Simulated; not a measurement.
# Simulated STM of Cr monolayer on Rh(100), started ferromagnetic, part 4 of 5

Wanted: filled- and empty-state images of Cr monolayer on Rh(100), started ferromagnetic.

Plane-wave DFT, PBE, built-in PAW (the session's first sound run).

So far, work function, upper face (eV): step 2 (relaxing the slab, PBE) 3.98; step 3 (band densities for the images, PBE) 3.92; step 4 (another functional: hamiltonian.xc = "lda") 4.81.

In doubt: warnings of the run leave room for a lower electronic state, so energies may not be the lowest and differences between runs may mislead.

**5. Another functional: hamiltonian.xc = "r2scan"**

This step: plane-wave DFT, r2SCAN, built-in PAW; Tersoff-Hamann images, but for the change named below.

The geometry is kept and the functional is r2SCAN; other changes against the main runs: but for the change named below files and cutoff 420 → 500.

input.yaml

```yaml
crystal:
  lattice:
    - [3.8, 0.0, 0.0]
    - [0.0, 3.8, 0.0]
    - [0.0, 0.0, 24.575915493]
  atoms:
    - { symbol: Rh, position: [0.0, 0.0, 0.3458670747] }
    - { symbol: Rh, position: [0.5, 0.5, 0.3458670747] }
    - { symbol: Rh, position: [0.0, 0.5, 0.4231785385] }
    - { symbol: Rh, position: [0.5, 0.0, 0.4231785385] }
    - { symbol: Rh, position: [0.0, 0.0, 0.5004724085] }
    - { symbol: Rh, position: [0.5, 0.5, 0.5004724085] }
    - { symbol: Rh, position: [0.0, 0.5, 0.583591641] }
    - { symbol: Rh, position: [0.5, 0.0, 0.583591641] }
    - { symbol: Cr, position: [0.0, 0.0, 0.6520519467], spin: 3.0 }
    - { symbol: Cr, position: [0.5, 0.5, 0.6520519467], spin: 3.0 }
magnetization:
  spin_polarized: true
kpoints:
  mp_grid: { grid: [16, 16, 1] }
hamiltonian:
  xc: r2scan
scf:
  occupations: { method: fermi_dirac, width: 0.05 }
  convergence: { dr2_threshold: 1.0e-09 }
  n_extra_bands: 22
efield:
  axis: 3
  dipole_correction: true
  ramp_position: 0.97
  ramp_width: 0.06
output:
  band_densities: [{ e_range: [-0.5, 0] }, { e_range: [0, 0.5] }]
  write_potential: true
  write_density: true
  volumetric_format: npy
```

The run is started by

```sh
$ dft run input.yaml --threads 4 --pin off --max-ram 12288MiB --backend cpu --events-out ev --progress --plain --runs-dir out
```

Numbers of over 12 decimals in the logs are rounded to 6 here.

The program printed:

```text
[...]
Crystal: 10 atoms, lattice volume = 354.876 Å³
Basis set: ecut = 500 eV, 9001 PW (Γ), exchange–correlation on 120×120×720 points (64 copies of the dense FFT grid, shifted against one another)
Bands: 104, of which v1, the nominal top of the filled ones, is band 82 counted from 1 (81 counted from 0)
Symmetry: 16 space group operations
k-points: 45 of 256
[...]
Starting moments: Σ|m| = 6 μB on 2 of 10 sites
[...]
SCF iter   1: F=—  HF=-58086.525318 eV  |F-HF|=—  |Δ(HF+E_count)|=         —  Δρ=3.50e-2 (↑3.40e-2 ↓3.50e-2)  dr2=3.06e1  dr2_τ=9.31e-2  dr2_m=9.27e-2  M=5.937 μB ∫|m|=6.493 μB  β_m=1.00  ethr=3.10e-3  p=0.000 e·Å  D=1.50e-7 V/Å  ΔV_dip=-0.00 eV  dr2_dipole=1.70e0  V_vac-E_F(+/−)=6.03/6.03 eV  ⟨swp⟩=7.8  Hψ=40136  notcnv=0  defer=116
[...]
SCF iter  41: F=-58082.907175 eV  HF=-58082.907175 eV  |F-HF|=2.33e-10  |Δ(HF+E_count)|=  4.87e-10  Δρ=5.44e-8 (↑5.42e-8 ↓5.44e-8)  dr2=4.47e-11  dr2_τ=6.30e-13  dr2_m=5.73e-12  M=6.329 μB ∫|m|=9.727 μB  ethr=1.00e-12  p=0.091 e·Å  D=4.66e-2 V/Å  ΔV_dip=-1.15 eV  dr2_dipole=4.88e-12  V_vac-E_F(+/−)=3.87/5.01 eV  ⟨swp⟩=4.1  Hψ=23019  notcnv=0
SCF 1 converged in 41 iterations: F = -58082.907175 eV  dr2 = 4.47e-11
[...]
this state was not tested for a lower state beside it, because the mixer in use, unlike msr1, does not test its closes by its own steps (another_mixer; see scf.mixing.algorithm and scf.lower_state_search)
SCF converged after 41 iterations
an eigenvalue changed by more than its tolerance at an iteration that met the thresholds in force, so the SCF went on 1 time: the last check found none over its tolerance
Magnetization: 6.3295 μB (85.1647 up, 78.8353 down)
Absolute magnetization: 9.7146 μB (∫|ρ↑−ρ↓|, with the PAW one-centre terms)
[...]
Per-site moments (μB) at R_I (Å): [(-0.305025, 1.108390), (-0.305025, 1.108390), (-0.129037, 1.108264), (-0.129037, 1.108264), (-0.091970, 1.108264), (-0.091970, 1.108264), (-0.226677, 1.046866), (-0.226677, 1.046866), (3.274796, 1.046866), (3.274796, 1.046866)]
Free energy (F): -58082.907175 eV
[...]
Internal energy: -58082.812177 eV  (E = F + TS)
E sigma→0 (E₀):  -58082.859676 eV
Entropy (-TS):   -0.094999 eV (-9.500 meV/atom)
Fermi energy:    5.480704 eV
Dipole field:    D = 0.046615 V/Å  (p = 0.091421 e·Å, saw-weighted, corrected)
Work function:   Φ+ = 3.8677 eV   Φ− = 5.0133 eV
[...]
--- Band table (eV; the first three rows and the last of 90) ---
  k-point 0 ↑: bands = [... 78 lower, 5.5345, 5.5619, 5.5619, 5.6534, 5.6534, 5.7302, 5.8612, 5.9302, ... 18 higher]
  k-point 1 ↑: bands = [... 78 lower, 5.3533, 5.4779, 5.5075, 5.6161, 5.6504, 5.7084, 5.8458, 5.8826, ... 18 higher]
  k-point 2 ↑: bands = [... 78 lower, 5.2410, 5.3669, 5.4213, 5.5266, 5.6096, 5.6331, 5.6417, 5.7989, ... 18 higher]
  k-point 44 ↓: bands = [... 78 lower, 5.7567, 5.7567, 6.3692, 6.3692, 6.4984, 6.4984, 6.7591, 6.7591, ... 18 higher]
--- Band densities, each state counted as filled ---
  window                                       electrons  max residual (eV)  cut levels
  e_range: [-0.5, 0]                 3.269531 + 2.226562             2.8e-6           0
  e_range: [0, 0.5]                  4.464844 + 2.914062             2.0e-4           0
```

Run time: 15 min. Hardware: 4 threads of Arm Neoverse V1, shared host; peak memory 4.8 GiB.

This step gave:

| Item | Value |
| --- | --- |
| energy at zero smearing | -58082.8597 eV |
| total moment | 6.329 μB |
| work function, upper face | 3.868 eV |
| work function, lower face | 5.013 eV |
| dipole along the normal | 0.09142 e·Å |
| decay constant at -0.5 V | 1.124 Å⁻¹ |
| decay constant at +0.5 V | 1.062 Å⁻¹ |
| step between the vacuum levels | -1.146 eV |

Tip height over the top atom over a1 and a2. Constant current at the density 1.303e-04 e/Å^3, sample bias -0.5 V.

Ten even steps from '0' (2.92 Å) to '9' (3.07 Å), each cell a mean:
```
999987765432100000123456778999
999887665432110001123456678899
888877655433221112233455677888
777766655444333333344455666777
666666555554444444445555566666
555555555555666666655555555555
333344455666777777766655444333
222233455677788888777655433222
111223456678889998887665432211
000123456678999999987665432100
000122456778999999987765422100
000123456778999999987765432100
001123456678899999887665432110
112233455677888888877655433221
333344455666777777766655444333
444445555566666666666555554444
666655555555555555555555555666
777766655444333333344455666777
888777655433222222233455677788
998887665432211111223456678889
999987665432100000123456678999
999987765422100000122456778999
```
Columns: a1 from 0 to 0.967; rows upwards: a2 from 0 to 0.967.

Tip height over the top atom over a1 and a2. Constant current at the density 1.537e-04 e/Å^3, sample bias -0.5 V, tip polarisation 0.4 along the up spin.

Ten even steps from '0' (2.89 Å) to '9' (3.08 Å), each cell a mean:
```
999987765432100000123456778999
999887765432111011123456778899
888877665443222222234456677888
777776655544333333344555667777
666666655555544444555555666666
555555555556666666665555555555
333444555666777777766655544433
222334456677788888777665443322
111223456678899999887665432211
000123456778999999987765432100
000123456788999999988765432100
000123456778999999987765432100
011123456778899999887765432111
222234456677888888877665443222
333344555667777777776655544333
444555555666666666666655555544
666665555555555555555555556666
777766655544433333444555666777
888777665443322222334456677788
999887665432211111223456678899
999987765432100000123456778999
999988765432100000123456788999
```
Columns: a1 from 0 to 0.967; rows upwards: a2 from 0 to 0.967.

Tip height over the top atom over a1 and a2. Constant current at the density 1.828e-04 e/Å^3, sample bias +0.5 V.

Values in Å, 12 rows by 16 columns, each cell a mean:
```
3.027 3.024 3.017 3.008 2.997 2.986 2.977 2.971 2.969 2.973 2.981 2.991 3.003 3.013 3.021 3.026
3.019 3.016 3.012 3.006 2.998 2.991 2.984 2.981 2.980 2.982 2.987 2.994 3.002 3.009 3.014 3.018
3.004 3.004 3.003 3.001 3.000 2.998 2.996 2.996 2.995 2.996 2.997 2.999 3.000 3.002 3.003 3.004
2.989 2.990 2.993 2.997 3.001 3.005 3.008 3.010 3.010 3.009 3.007 3.003 2.999 2.995 2.991 2.989
2.975 2.978 2.984 2.993 3.002 3.011 3.018 3.022 3.023 3.020 3.015 3.007 2.998 2.988 2.981 2.976
2.967 2.971 2.980 2.991 3.003 3.014 3.022 3.027 3.028 3.025 3.018 3.009 2.997 2.985 2.976 2.969
2.969 2.973 2.981 2.991 3.003 3.013 3.021 3.026 3.027 3.024 3.017 3.008 2.997 2.986 2.977 2.971
2.980 2.982 2.987 2.994 3.002 3.009 3.014 3.018 3.019 3.016 3.012 3.006 2.998 2.991 2.984 2.981
2.995 2.996 2.997 2.999 3.000 3.002 3.003 3.004 3.004 3.004 3.003 3.001 3.000 2.998 2.996 2.996
3.010 3.009 3.007 3.003 2.999 2.995 2.991 2.989 2.989 2.990 2.993 2.997 3.001 3.005 3.008 3.010
3.023 3.020 3.015 3.007 2.998 2.988 2.981 2.976 2.975 2.978 2.984 2.993 3.002 3.011 3.018 3.022
3.028 3.025 3.018 3.009 2.997 2.985 2.976 2.969 2.967 2.971 2.980 2.991 3.003 3.014 3.022 3.027
```
Columns: a1 from 0 to 0.967; rows upwards: a2 from 0 to 0.967.

Tip height over the top atom over a1 and a2. Constant current at the density 2.072e-04 e/Å^3, sample bias +0.5 V, tip polarisation 0.4 along the up spin.

Ten even steps from '0' (2.949 Å) to '9' (3.042 Å), each cell a mean:
```
999987664422100000122446678999
999887655432110001123455678899
888877655433221112233455677888
777766655443333333334455666777
666665555554444444445555556666
445555555555566666555555555554
333344455666677777666655444333
222233455667788888776655433222
011123455678889998887655432111
000123456678999999987665432100
000112346778999999987764321100
000122446678999999987664422100
001123455678899999887655432110
112233455677888888877655433221
333334455666777777766655443333
444445555556666666665555554444
666555555555554445555555555566
777666655444333333344455666677
888776655433222222233455667788
998887655432111011123455678889
999987665432100000123456678999
999987764321100000112346778999
```
Columns: a1 from 0 to 0.967; rows upwards: a2 from 0 to 0.967.

Site moment by atom:

| atom | site moment (μB) |
| --- | --- |
| Rh1 | -0.31 |
| Rh2 | -0.31 |
| Rh3 | -0.13 |
| Rh4 | -0.13 |
| Rh5 | -0.09 |
| Rh6 | -0.09 |
| Rh7 | -0.23 |
| Rh8 | -0.23 |
| Cr9 | 3.27 |
| Cr10 | 3.27 |

The work function comes to 3.87 eV, -0.05 eV from the first level.

**6. A changed input**

This step: plane-wave DFT, PBE, built-in PAW; Tersoff-Hamann images.

A run with a changed input: it repeats the earlier run that gave the images with kpoints.mp_grid.grid from [16, 16, 1] to [4, 4, 1]; its output block differs too.

Changes to input.yaml since step 5:

```diff
@@ -19,5 +19,5 @@
 kpoints:
-  mp_grid: { grid: [16, 16, 1] }
+  mp_grid: { grid: [4, 4, 1] }
 hamiltonian:
-  xc: r2scan
+  xc: pbe
 scf:
```

The program printed:

```text
[...]
Crystal: 10 atoms, lattice volume = 354.876 Å³
Basis set: ecut = 420 eV, 6923 PW (Γ)
Bands: 104, of which v1, the nominal top of the filled ones, is band 82 counted from 1 (81 counted from 0)
Symmetry: 16 space group operations
k-points: 6 of 16
[...]
Starting moments: Σ|m| = 6 μB on 2 of 10 sites
[...]
SCF iter   1: F=—  HF=-57980.742412 eV  |F-HF|=—  |Δ(HF+E_count)|=         —  Δρ=6.87e-2 (↑6.87e-2 ↓3.50e-2)  dr2=3.16e1  dr2_m=4.66e0  M=2.096 μB ∫|m|=2.823 μB  β_m=0.46  ethr=3.10e-3  p=-0.000 e·Å  D=-2.59e-7 V/Å  ΔV_dip=0.00 eV  dr2_dipole=1.18e-1  V_vac-E_F(+/−)=5.76/5.76 eV  ⟨swp⟩=7.4  Hψ=5260  notcnv=0  defer=10
[...]
SCF iter  29: F=-57973.524108 eV  HF=-57973.524108 eV  |F-HF|=8.73e-10  |Δ(HF+E_count)|=  3.86e-10  Δρ=3.19e-7 (↑3.19e-7 ↓2.20e-7)  dr2=7.31e-10  dr2_m=1.21e-10  M=6.620 μB ∫|m|=7.829 μB  ethr=1.00e-12  p=0.095 e·Å  D=4.85e-2 V/Å  ΔV_dip=-1.19 eV  dr2_dipole=1.19e-11  V_vac-E_F(+/−)=3.94/5.13 eV  ⟨swp⟩=11.2  Hψ=5415  notcnv=0
SCF 1 converged in 29 iterations: F = -57973.524108 eV  dr2 = 7.31e-10
[...]
SCF converged after 29 iterations
Magnetization: 6.6201 μB (85.3100 up, 78.6900 down)
Absolute magnetization: 7.8082 μB (∫|ρ↑−ρ↓|, with the PAW one-centre terms)
[...]
Per-site moments (μB) at R_I (Å): [(0.052219, 1.108390), (0.052219, 1.108390), (0.045596, 1.108264), (0.045596, 1.108264), (-0.100372, 1.108264), (-0.100372, 1.108264), (-0.131478, 1.046866), (-0.131478, 1.046866), (2.867688, 1.046866), (2.867688, 1.046866)]
Free energy (F): -57973.524108 eV
[...]
Internal energy: -57973.391159 eV  (E = F + TS)
E sigma→0 (E₀):  -57973.457634 eV
Entropy (-TS):   -0.132949 eV (-13.295 meV/atom)
Fermi energy:    5.509970 eV
Dipole field:    D = 0.048475 V/Å  (p = 0.095068 e·Å, saw-weighted, corrected)
Work function:   Φ+ = 3.9396 eV   Φ− = 5.1310 eV
[...]
--- Band table (eV; the first three rows and the last of 12) ---
  k-point 0 ↑: bands = [... 78 lower, 5.5159, 5.5229, 5.5229, 5.6152, 5.6152, 5.6899, 5.7970, 5.9581, ... 18 higher]
  k-point 1 ↑: bands = [... 78 lower, 4.8004, 4.8432, 5.0013, 5.0608, 5.2676, 5.3734, 5.4286, 5.5723, ... 18 higher]
  k-point 2 ↑: bands = [... 78 lower, 4.3761, 4.3761, 4.4609, 4.4609, 4.5374, 4.5374, 4.5530, 4.5530, ... 18 higher]
  k-point 5 ↓: bands = [... 78 lower, 5.7558, 5.7558, 5.7746, 5.7746, 5.8516, 5.8516, 6.4034, 6.4034, ... 18 higher]
--- Band densities, each state counted as filled ---
  window                                       electrons  max residual (eV)  cut levels
  e_range: [-0.5, 0]                 2.937500 + 2.625000             2.8e-6           0
  e_range: [0, 0.5]                  5.000000 + 4.875000             8.7e-6           0
```

Run time: 38 s. Hardware: 4 threads; peak memory 1.2 GiB.

| quantity | this run | earlier run | difference |
| --- | --- | --- | --- |
| work function, upper face (eV) | 3.940 | 3.919 | 0.021 |
| work function, lower face (eV) | 5.131 | 5.016 | 0.11 |
| dipole along the normal (e·Å) | 0.09507 | 0.08759 | 0.0075 |
| total moment (μB) | 6.620 | 6.380 | 0.24 |
| decay constant at -0.5 V (Å⁻¹) | 1.156 | 1.133 | 0.023 |
| corrugation at -0.5 V, setpoint from 3 Å (Å) | 0.1618 | 0.2375 | -0.076 |
| corrugation at -0.5 V, setpoint from 3 Å, polarised tip (Å) | 0.2082 | 0.2853 | -0.077 |
| decay constant at +0.5 V (Å⁻¹) | 1.113 | 1.092 | 0.022 |
| corrugation at +0.5 V, setpoint from 3 Å (Å) | 0.06753 | 0.06350 | 0.0040 |

What moves beyond 0.01 in its unit (for the dipole 0.5 % and 5e-5 e·Å, for corrugations under 0.1 Å a tenth of their size): dipole along the normal (+0.00748 e·Å), total moment (+0.24 μB), work function, lower face (+0.115 eV), corrugation at -0.5 V, setpoint from 3 Å, polarised tip (-0.0771 Å) and corrugation at -0.5 V, setpoint from 3 Å (-0.0757 Å), among others.

The change shows in the results, which are not taken further.

(Part 4 of 5 ends here.)

[Logs are printed without paths, hosts, clocks, repeated set-up lines and the standing remarks that a program may print on its own settings, such as how far it seeks lower states.]

[Hosts, paths, dates, database ids (printed as entryN), source tags and the programs' standing remarks are cut or masked in the printed files.]
